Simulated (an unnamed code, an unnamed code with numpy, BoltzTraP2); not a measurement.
# Cd2SeS (invented, CuAu-ordered zincblende type): |S| of holes against n = N_ionised, fitted and tested on a withheld row

System: Cd2SeS (invented, CuAu-ordered zincblende type), 1 S, 1 Se and 2 Cd in the cell, space group P-4m2. Cell as run: a = 4.287, b = 4.287, c = 6.056 Å, angles 90.0, 90.0, 90.0°, 4 atoms. From the study “What limits the mobility in Cd2SeS (invented, CuAu-ordered zincblende type)”.

Method: DFT PBE, scalar-relativistic, plane waves, PAW (unnamed code). Settings shared by all rows: cutoff 420 eV. The relaxation-time mobilities include in-scattering, computed again from the inputs after a first pass without it. The continuum model cannot tell whether a carrier traps itself on a few atoms, as holes do in many halides and oxides. Two models stand side by side: the polaron model dresses the carrier and counts polar modes alone, while the relaxation-time model keeps the bare mass and adds acoustic and impurity scattering, so their mobilities need not agree. Hellwarth's formula also reads low where kT is well under the phonon energy, by about 3kT/2ħω. These are closed-form models on parabolic, isotropic bands, good for trends.

Parabolic valleys; elastic rates added, polar scattering with in-scattering (Rode's ladder).

Results; the value marked ? is withheld:

| n = N_ionised (cm⁻³) | \|S\| of holes (μV/K) |
| --- | --- |
| 1.000e15 | 1144 |
| 1.000e16 | ? |
| 1.000e17 | 751 |
| 1.000e18 | 564 |
| 1.000e19 | 382 |
| 1.000e20 | 195 |

Q: What |S| of holes should the row at n = N_ionised = 1.000e16 cm⁻³ hold? Fit a suitable law to the other rows.

**Law.** For a non-degenerate semiconductor the Seebeck coefficient moves by (k/e) ln 10 = 198 μV/K for each decade of carriers, a straight line in log10 n. Only rows with |S| over 200 μV/K (a picked bound, near the onset of degeneracy) and past any maximum of |S| are used. In symbols, S = c0 + c1 log10 n, with |S| of holes in μV/K.

**Fit.** Least squares on 4 rows: the means are 17.25 for log10 n and 710.25 for the value; the sums about the means are Sxx = 8.75 and Sxy = -1670.25. So c1 = Sxy/Sxx = -190.89 and c0 = 710.25 − c1 × 17.25 = 4003.03.

| n = N_ionised (cm⁻³) | log10 n | computed | fit | computed − fit |
| --- | --- | --- | --- | --- |
| 1.000e15 | 15 | 1144 | 1139.7 | 4.3 |
| 1.000e17 | 17 | 751 | 757.9 | -6.9 |
| 1.000e18 | 18 | 564 | 567.0 | -3.0 |
| 1.000e19 | 19 | 382 | 376.1 | 5.9 |

The slope is -191 μV/K a decade, 96 % of the non-degenerate 198.

**Prediction.** At n = N_ionised = 1.000e16 cm⁻³, log10 n = 16, so the law predicts 948.8 μV/K. The computed value is 946 μV/K, 2.8 below the prediction (0.3 % of it). The row lies between fitted rows, so this is an interpolation. The miss is smaller than the rms residual of the fit, 5.2.

Measured cost of this study's runs, whether or not they are used above (PBE, Cd2SeS, 4 atoms), all on 2 threads of Intel Xeon Platinum 8259CL at 2.50GHz (Skylake/Cascade Lake), shared host:

| program | run | k-mesh | cutoff | dense mesh | runs | wall time |
| --- | --- | --- | --- | --- | --- | --- |
| unnamed code | SCF | 4×4×4 | 420 eV | – | 1 | 4.6 s |
| unnamed code | cell relaxation | 6×6×4 | 420 eV | – | 1 | 33 s |
| unnamed code | cell relaxation | 6×6×6 | 420 eV | – | 2 | 33 to 43 s each |
| unnamed code | SCF, dense-mesh levels and bands, from a saved state | 6×6×6 | 420 eV | 14×14×10 | 1 | 53 s |
| unnamed code | SCF and states at listed k-points, from a saved state | 6×6×6 | 420 eV | – | 1 | 36 s |
| BoltzTraP2 | BoltzTraP2 interpolation and integration | – | – | 14×14×10 | 1 | 9.3 s |
| unnamed code | relaxation of atoms and states at listed k-points | 6×6×4 | 420 eV | – | 6 | 16 to 46 s each |
| unnamed code | SCF | 6×6×4 | 420 eV | – | 1 | 12 s |
| unnamed code | DFPT phonons | 6×6×6 | 420 eV | – | 1 | 6.7 min |

[Hosts, paths, dates, database ids (printed as entryN), source tags and the programs' standing remarks are cut or masked in the printed files.]
